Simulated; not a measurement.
**Electron–phonon scattering in TiCuAg in the AlB2 type**

The plan: relax TiCuAg in the AlB2 type, check its phonons, and, if the lattice is stable, compute its Eliashberg function and ρ(T).

Program: an electronic-structure code. Level of theory: DFT PBEsol, scalar-relativistic, plane waves, PAW; PAW set soft_1. Results are calculated unless marked as measured.

This is a report of a sequence of runs, with most program output left out.

The structure was built from a prototype and need not be the compound's stable phase.

**1. Set-up**

The structure is hexagonal, space group P-6m2 (No. 187). The conventional cell has a = 3.712 Å, b = 3.712 Å, c = 3.898 Å, α = 90.00°, β = 90.00°, γ = 120.00°. Nearest to Ti lie 6 Cu at 2.90 Å and 6 Ag at 2.90 Å. Nearest to Cu lie 3 Ag at 2.14 Å and 6 Ti at 2.90 Å. Nearest to Ag lie 3 Cu at 2.14 Å and 6 Ti at 2.90 Å. Farther neighbours are not listed.

**2. Quick single point**

One cheap point first: pressure, gap and cost.

input.yaml

```yaml
crystal:
  lattice:
    - [3.71224, 0.0, 0.0]
    - [-1.85612, 3.2149, 0.0]
    - [0.0, 0.0, 3.89786]
  atoms:
    - { symbol: Ti, position: [0.0, 0.0, 0.0] }
    - { symbol: Cu, position: [0.33333333, 0.66666667, 0.5] }
    - { symbol: Ag, position: [0.66666667, 0.33333333, 0.5] }
kpoints:
  mp_grid: { grid: [6, 6, 6] }
hamiltonian:
  xc: pbesol
  pseudopotentials: { kind: paw, paw: { folder: soft_1 }, xc_functional: pbe }
scf:
  occupations: { method: gaussian, width: 0.1 }
output:
  forces: true
  stress: true
  eigenvalues: true
```

On the command line:

```
$ dft run input.yaml --threads 4 --pin off --max-ram 12288MiB --backend cpu --events-out ev --progress --plain --runs-dir out
```

The job ended after 1.4 s (4 threads of Arm Neoverse V1, shared host; peak memory 0.37 GiB; 5.1 s of CPU time).

Numbers from this step:

```yaml
pressure: 24.50 GPa
volume_per_atom: 15.51 Å³/atom
metallic_on_mesh: yes
gap_on_the_k_mesh: 0 eV
```

The start is at 25 GPa on this mesh and has no gap.

**3. Rough relaxation**

Large forces or a large pressure at the start call for a first relaxation with loose thresholds.

input.yaml: that of step 2 with these lines changed.

```diff
@@ -20 +20,6 @@
   eigenvalues: true
+relax:
+  adjacent_minimum: "off"
+  f_tol: 0.05
+  max_steps: 80
+  cell: { stress_tol: 0.5 }
```

The job ended after 19 s (4 threads; peak memory 0.4 GiB; 70 s of CPU time).

The steps of the relaxation:

```
step  energy less that of the first step (eV)  largest force component (eV/Å)  pressure (GPa)  volume (Å³)
   1                                   0.0000                          0.0000           24.50        46.52
   2                                  -0.9709                          0.0000            7.08        49.58
   3                                  -1.4633                          0.0000            2.60        49.47
   4                                  -1.8600                          0.0000            0.53        48.63
   5                                  -2.1961                          0.0000            0.01        47.33
   6                                  -2.4880                          0.0000            0.31        45.80
   7                                  -2.7440                          0.0000            1.16        44.19
   8                                  -2.8249                          0.0000           -5.83        45.15
   9                                  -2.8562                          0.0000            0.89        43.24
  10                                  -2.8568                          0.0000            0.03        43.47
 11*                                  -2.9123                          0.0000            2.18        43.47
  12                                  -2.9204                          0.0000            0.58        43.92
  13                                  -2.9212                          0.0000            0.07        44.07
 14*                                  -2.9215                          0.0000            0.07        44.07
```

Relaxation steps marked * repeat the geometry before them on a plane-wave basis chosen anew for their cell, so energy and pressure can jump there.

The run keeps the 12 symmetry operations that it works with, so distortions that break them were not tested.

```
     cell as run  before  after   change
           a (Å)   3.712  4.394  +18.4 %
           b (Å)   3.712  4.394  +18.4 %
           c (Å)   3.898  2.636  -32.4 %
volume (Å³/atom)   15.51  14.69   -5.3 %
```

Final coordinates:

```cif
data_structure
_symmetry_space_group_name_H-M 'P 1'
_symmetry_Int_Tables_number 1
_cell_length_a 4.3935
_cell_length_b 4.3935
_cell_length_c 2.6361
_cell_angle_alpha 90.000
_cell_angle_beta 90.000
_cell_angle_gamma 120.000
_cell_volume 44.07
loop_
_atom_site_label
_atom_site_type_symbol
_atom_site_fract_x
_atom_site_fract_y
_atom_site_fract_z
_atom_site_occupancy
Ti1 Ti 0.00000 0.00000 0.00000 1
Cu2 Cu 0.33333 0.66667 0.50000 1
Ag3 Ag 0.66667 0.33333 0.50000 1
```

Numbers from this step:

| Item | Value |
| --- | --- |
| pressure | 0.06690 GPa |
| volume per atom | 14.69 Å³/atom |

The largest force is now zero by symmetry and the largest stress component 0.097 GPa.

**4. Relaxation**

Lattice constant and positions set the bands and the force constants, so the cell is relaxed first.

input.yaml, the sections that differ from step 3:

```yaml
crystal:
  lattice:
    - [4.3935264615, 0.0, 0.0]
    - [-2.1967632307, 3.8049055278, 0.0]
    - [0.0, 0.0, 2.6360541833]
  atoms:
    - { symbol: Ti, position: [0.0, 0.0, 0.0] }
    - { symbol: Cu, position: [0.3333333333, 0.6666666667, 0.5] }
    - { symbol: Ag, position: [0.6666666667, 0.3333333333, 0.5] }
kpoints:
  mp_grid: { grid: [9, 9, 12] }
relax:
  adjacent_minimum: "off"
  f_tol: 0.005
  max_steps: 80
  cell: { stress_tol: 0.05 }
# hamiltonian, scf, output: as in step 3
```

Wall time 15 s (4 threads); peak memory 0.45 GiB.

Step by step:

```
step  energy less that of the first step (eV)  largest force component (eV/Å)  pressure (GPa)  volume (Å³)
   1                                   0.0000                          0.0000           -0.22        44.07
   2                                  -0.0009                          0.0000            0.03        43.98
   3                                  -0.0009                          0.0000           -0.03        44.00
   4                                  -0.0009                          0.0000           -0.03        44.00
```

The log counts 1 steps on a newly chosen plane-wave basis, not all of them marked here; energy and pressure can jump at such steps.

```csv
"conventional cell, symmetrised",before,after,change
a (Å),4.394,4.401,+0.2 %
b (Å),4.394,4.401,+0.2 %
c (Å),2.636,2.623,-0.5 %
volume (Å³/atom),14.69,14.67,-0.2 %
```

Final coordinates:

```cif
data_structure
_symmetry_space_group_name_H-M 'P 1'
_symmetry_Int_Tables_number 1
_cell_length_a 4.4007
_cell_length_b 4.4007
_cell_length_c 2.6234
_cell_angle_alpha 90.000
_cell_angle_beta 90.000
_cell_angle_gamma 120.000
_cell_volume 44.00
loop_
_atom_site_label
_atom_site_type_symbol
_atom_site_fract_x
_atom_site_fract_y
_atom_site_fract_z
_atom_site_occupancy
Ti1 Ti 0.00000 0.00000 0.00000 1
Cu2 Cu 0.33333 0.66667 0.50000 1
Ag3 Ag 0.66667 0.33333 0.50000 1
```

Numbers from this step:

```yaml
pressure: -0.03343 GPa
volume_per_atom: 14.67 Å³/atom
```

The largest force is now zero by symmetry and the largest stress component 0.043 GPa.

**5. Relaxing tightly for phonons**

No force is left; the cell is relaxed once more with another smearing and tight thresholds.

input.yaml, the sections that differ from step 4:

```yaml
crystal:
  lattice:
    - [4.4006839315, 0.0, 0.0]
    - [-2.2003419657, 3.8111040787, 0.0]
    - [0.0, 0.0, 2.6233852003]
  atoms:
    - { symbol: Ti, position: [0.0, 0.0, 0.0] }
    - { symbol: Cu, position: [0.3333333333, 0.6666666667, 0.5] }
    - { symbol: Ag, position: [0.6666666667, 0.3333333333, 0.5] }
scf:
  occupations: { method: methfessel_paxton, width: 0.2 }
relax:
  adjacent_minimum: "off"
  f_tol: 0.001
  max_steps: 60
  cell: { stress_tol: 0.01 }
# kpoints, hamiltonian, output: as in step 4
```

The job ended after 14 s (4 threads; peak memory 0.46 GiB).

Little changed from the start: no atom moved by 0.005 Å and no cell edge by 0.1 %.

This step gave:

```yaml
pressure: 0.002640 GPa
volume_per_atom: 14.66 Å³/atom
```

The largest force is now zero by symmetry and the largest stress component 0.0045 GPa, small enough for phonons.

**6. Lattice stability: q 2×2×2, k 4×4×6**

Couplings are defined for a stable lattice alone, so phonons come first.

input.yaml

```yaml
crystal:
  lattice:
    - [4.4005889635, 0.0, 0.0]
    - [-2.2002944817, 3.811021834, 0.0]
    - [0.0, 0.0, 2.6223355813]
  atoms:
    - { symbol: Ti, position: [0.0, 0.0, 0.0] }
    - { symbol: Cu, position: [0.3333333333, 0.6666666667, 0.5] }
    - { symbol: Ag, position: [0.6666666667, 0.3333333333, 0.5] }
kpoints:
  mp_grid: { grid: [4, 4, 6] }
hamiltonian:
  xc: pbesol
  pseudopotentials: { kind: paw, paw: { folder: soft_1 }, xc_functional: pbe }
scf:
  occupations: { method: methfessel_paxton, width: 0.2 }
output:
  eigenvalues: true
phonons:
  method: dfpt
  qmesh: [2, 2, 2]
  temperatures: { t_max: 1000, t_step: 50 }
  qpath:
    path:
      - [[0.0, 0.0, 0.0], [0.5, 0.0, 0.0], [0.33333333, 0.33333333, 0.0], [0.0, 0.0, 0.0], [0.0, 0.0, 0.5], [0.5, 0.0, 0.5], [0.33333333, 0.33333333, 0.5], [0.0, 0.0, 0.5]]
      - [[0.5, 0.0, 0.5], [0.5, 0.0, 0.0]]
      - [[0.33333333, 0.33333333, 0.5], [0.33333333, 0.33333333, 0.0]]
    npoints: 10
```

It took 39 s on 4 threads; peak memory 0.55 GiB; 2.4 min of CPU time.

Numbers from this step:

```
share of imaginary modes in the plain interpolation between solved wavevectors : 0.104
highest frequency, solved or plainly interpolated                              : 250 cm⁻¹
```

Solved on the 2×2×2 mesh alone; all other wavevectors are interpolated. Phonon branches along the path, in cm⁻¹:

```csv
point,branch 1,branch 2,branch 3,branch 4,branch 5,branch 6,branch 7,branch 8,branch 9
Γ,0,0,0,54,164,188,188,221,221
halfway,23,56,57,102,148,165,172,221,233
M,50,56,81,126,129,161,178,202,241
halfway,54,57,85,122,122,157,188,207,236
K,57,60,94,110,117,155,202,208,228
halfway,28,58,62,115,143,161,169,224,232
Γ,0,0,0,54,164,188,188,221,221
halfway,-82,-82,97,124,124,139,184,219,219
A,-162,-162,89,89,120,149,217,217,242
halfway,-133,-132,85,111,153,186,212,219,245
L,-99,-93,82,139,156,197,221,237,249
halfway,-94,-88,82,144,157,193,220,243,250
H,-88,-82,83,150,158,188,220,249,250
halfway,-125,-123,84,118,154,197,209,222,246
A,-162,-162,89,89,120,149,217,217,242
jump to L,-99,-93,82,139,156,197,221,237,249
halfway,59,60,115,120,148,182,192,203,228
M,50,56,81,126,129,161,178,202,241
jump to H,-88,-82,83,150,158,188,220,249,250
halfway,61,85,87,123,177,184,190,195,228
K,57,60,94,110,117,155,202,208,228
```

Lowest modes at the softest wavevector of the mesh. The modes at q = (0.000, 0.000, 0.500) (shares of kinetic energy by element, %) (negative means imaginary):

| mode | frequency (cm⁻¹) | Ti % | Cu % | Ag % |
| --- | --- | --- | --- | --- |
| 1 | -161.6 | 100 | 0 | 0 |
| 2 | -161.6 | 100 | 0 | 0 |
| 3 | 89.0 | 0 | 34 | 66 |
| 4 | 89.0 | 0 | 34 | 66 |
| 5 | 119.9 | 100 | 0 | 0 |
| 6 | 149.3 | 0 | 100 | 0 |

Displacements in mode 2 (-161.6 cm⁻¹), the largest set to 1, in the home cell:
```
Ti1 0.00 1.00 0.00
Cu2 0.00 0.00 0.00
Ag3 0.00 0.00 0.00
```

Displacements in mode 6 (149.3 cm⁻¹), the largest set to 1, in the home cell:
```
Ti1  0.00  0.00  0.00
Cu2  0.00  0.00  1.00
Ag3  0.00  0.00 -0.01
```

Among the solved wavevectors the lowest mode, translations apart, is -162 cm⁻¹, imaginary.

**7. Lattice stability: q 3×3×3, k 6×6×9**

An imaginary mode on so few k-points may come from the sampling, so the phonons are repeated with another q and k mesh.

input.yaml: that of step 6 with these lines changed.

```diff
@@ -10,3 +10,3 @@
 kpoints:
-  mp_grid: { grid: [4, 4, 6] }
+  mp_grid: { grid: [6, 6, 9] }
 hamiltonian:
@@ -20,3 +20,3 @@
   method: dfpt
-  qmesh: [2, 2, 2]
+  qmesh: [3, 3, 3]
   temperatures: { t_max: 1000, t_step: 50 }
```

Run time: 3.4 min. Hardware: 4 threads; peak memory 1 GiB; 13 min of CPU time.

This step gave:

- zero point energy: 0.09051 eV/cell
- share of imaginary modes in the plain interpolation between solved wavevectors: 0
- highest frequency, solved or plainly interpolated: 257.7 cm⁻¹
- Debye temperature (second moment): 319 K

Solved on the 3×3×3 mesh alone; all other wavevectors are interpolated. Phonon branches along the path, in cm⁻¹:

| point | branch 1 | branch 2 | branch 3 | branch 4 | branch 5 | branch 6 | branch 7 | branch 8 | branch 9 |
| --- | --- | --- | --- | --- | --- | --- | --- | --- | --- |
| Γ | 0 | 0 | 0 | 57 | 170 | 214 | 214 | 224 | 224 |
| halfway | 40 | 56 | 58 | 106 | 159 | 182 | 187 | 226 | 239 |
| M | 53 | 65 | 86 | 139 | 149 | 164 | 190 | 202 | 247 |
| halfway | 58 | 65 | 89 | 128 | 148 | 161 | 200 | 211 | 242 |
| K | 64 | 66 | 98 | 114 | 147 | 158 | 213 | 218 | 232 |
| halfway | 46 | 58 | 61 | 120 | 156 | 178 | 180 | 231 | 236 |
| Γ | 0 | 0 | 0 | 57 | 170 | 214 | 214 | 224 | 224 |
| halfway | 58 | 58 | 119 | 169 | 187 | 210 | 210 | 221 | 221 |
| A | 88 | 88 | 154 | 198 | 202 | 202 | 219 | 219 | 245 |
| halfway | 85 | 110 | 141 | 182 | 188 | 196 | 216 | 221 | 253 |
| L | 83 | 130 | 136 | 177 | 185 | 185 | 218 | 224 | 256 |
| halfway | 87 | 136 | 144 | 175 | 187 | 192 | 203 | 234 | 257 |
| H | 90 | 141 | 154 | 176 | 189 | 191 | 198 | 238 | 258 |
| halfway | 86 | 116 | 139 | 180 | 188 | 196 | 210 | 226 | 254 |
| A | 88 | 88 | 154 | 198 | 202 | 202 | 219 | 219 | 245 |
| jump to L | 83 | 130 | 136 | 177 | 185 | 185 | 218 | 224 | 256 |
| halfway | 85 | 108 | 133 | 158 | 172 | 175 | 207 | 208 | 235 |
| M | 53 | 65 | 86 | 139 | 149 | 164 | 190 | 202 | 247 |
| jump to H | 90 | 141 | 154 | 176 | 189 | 191 | 198 | 238 | 258 |
| halfway | 93 | 110 | 135 | 150 | 172 | 185 | 209 | 218 | 234 |
| K | 64 | 66 | 98 | 114 | 147 | 158 | 213 | 218 | 232 |

Lowest modes at the softest wavevector of the mesh. The modes at q = (0.333, 0.000, 0.000) (shares of kinetic energy by element, %):

```
mode  frequency (cm⁻¹)  Ti %  Cu %  Ag %
   1              48.1    11    35    54
   2              60.3     1    59    40
   3              70.9    15    27    58
   4             130.2    11    20    69
   5             153.8    88     6     6
   6             174.5    64    35     1
```

Displacements in mode 1 (48.1 cm⁻¹), the largest set to 1, in the home cell (x, y, z of the real part, then of the imaginary part):
```
Ti1  0.00  0.00  0.64  0.00  0.00  0.10
Cu2  0.00  0.00  0.95  0.00  0.00  0.31
Ag3  0.00  0.00 -0.41  0.00  0.00  0.86
```

Displacements in mode 4 (130.2 cm⁻¹), the largest set to 1, in the home cell (x, y, z of the real part, then of the imaginary part):
```
Ti1  0.55  0.32  0.00 -0.22 -0.13  0.00
Cu2  0.19  0.11  0.00 -0.67 -0.39  0.00
Ag3  0.97  0.56  0.00  0.26  0.15  0.00
```

Among the solved wavevectors the lowest mode, translations apart, is 48.1 cm⁻¹, so these are real on this k mesh. This mesh lacks the wavevector at which the coarser one was unstable.

**8. Coupling and resistivity: q 3×3×3, k 6×6×9, scattering 8×8×12**

Phonons, couplings and the Boltzmann equation in one run.

input.yaml: that of step 7 with these lines changed.

```diff
@@ -28 +28,5 @@
     npoints: 10
+  electrical_resistivity:
+    mesh: [8, 8, 12]
+    temperatures: [20.0, 50.0, 77.0, 100.0, 150.0, 200.0, 300.0, 400.0, 600.0, 800.0]
+  superconductivity: { mesh: [8, 8, 12] }
```

The job ended after 15 min (4 threads; peak memory 6.2 GiB; 59 min of CPU time).

This step gave:

| Quantity | Value |
| --- | --- |
| resistivity at 300 K | 25.66 μΩ cm, mean of the axes |
| coupling constant λ | 0.4793 |
| density of states at the Fermi level | 1.093 states/eV a spin and cell |
| log mean phonon energy ħω_log | 17.9 meV |
| transport coupling constant λ_tr | 0.4839, 0.4839, 0.5985 (xx, yy, zz) |
| Drude plasma energy | 4.298, 4.298, 5.922 eV (xx, yy, zz) |
| resistivity times mean free path | 11.51, 11.51, 6.573 × 10⁻¹⁶ Ω m² (xx, yy, zz) |
| second-moment phonon energy ħω₂ | 19.94 meV |

Some points of the scattering mesh along the symmetry lines, up to three branches each (those of largest λ), at most 39 rows; the frequencies are those of the scattering step, which can differ from the solved and plainly interpolated ones; single rows converge slowly. Mode couplings:

```
   q1    q2      q3  branch  ħω (meV)     λ_q  half width (meV)
 0.25  0.25       0       1      7.41  0.0546            0.0103
 0.25  0.25       0       2      7.75  0.0505            0.0104
 0.25  0.25       0       6     20.57  0.0402            0.0585
    0     0  0.3333       4     22.75   0.433             0.769
    0     0  0.3333       5     23.89   0.111             0.218
    0     0  0.3333       6     23.89   0.111             0.218
0.375     0     0.5       2     15.36   0.274             0.222
0.375     0     0.5       4     21.04   0.303             0.461
0.375     0     0.5       5      21.6   0.115             0.184
  0.5     0     0.5       2      16.4   0.162             0.149
  0.5     0     0.5       4     21.31   0.286             0.446
  0.5     0     0.5       5     22.41   0.131             0.226
  0.5     0       0       2      8.03  0.0782            0.0173
  0.5     0       0       5     18.59  0.0639            0.0759
  0.5     0       0       7     23.63  0.0584             0.112
```

Some states were left unconverged by the eigensolver. By its own test the run is not converged in the mesh. λ = 0.479 and 25.7 μΩ cm at 300 K. The run's own test puts 29 % between its two finest meshes on the component of the resistivity at 300 K that moves most, so it is not converged. By the run's own test λ moves by 38 % between its two finest scattering meshes. A coarser mesh gave an imaginary mode at a wavevector that this mesh lacks.

[end of part 1 of 2]

[Logs are printed without paths, hosts, clocks, repeated set-up lines and the standing remarks that a program may print on its own settings, such as how far it seeks lower states.]

[Hosts, paths, dates, database ids (printed as entryN), source tags and the programs' standing remarks are cut or masked in the printed files.]
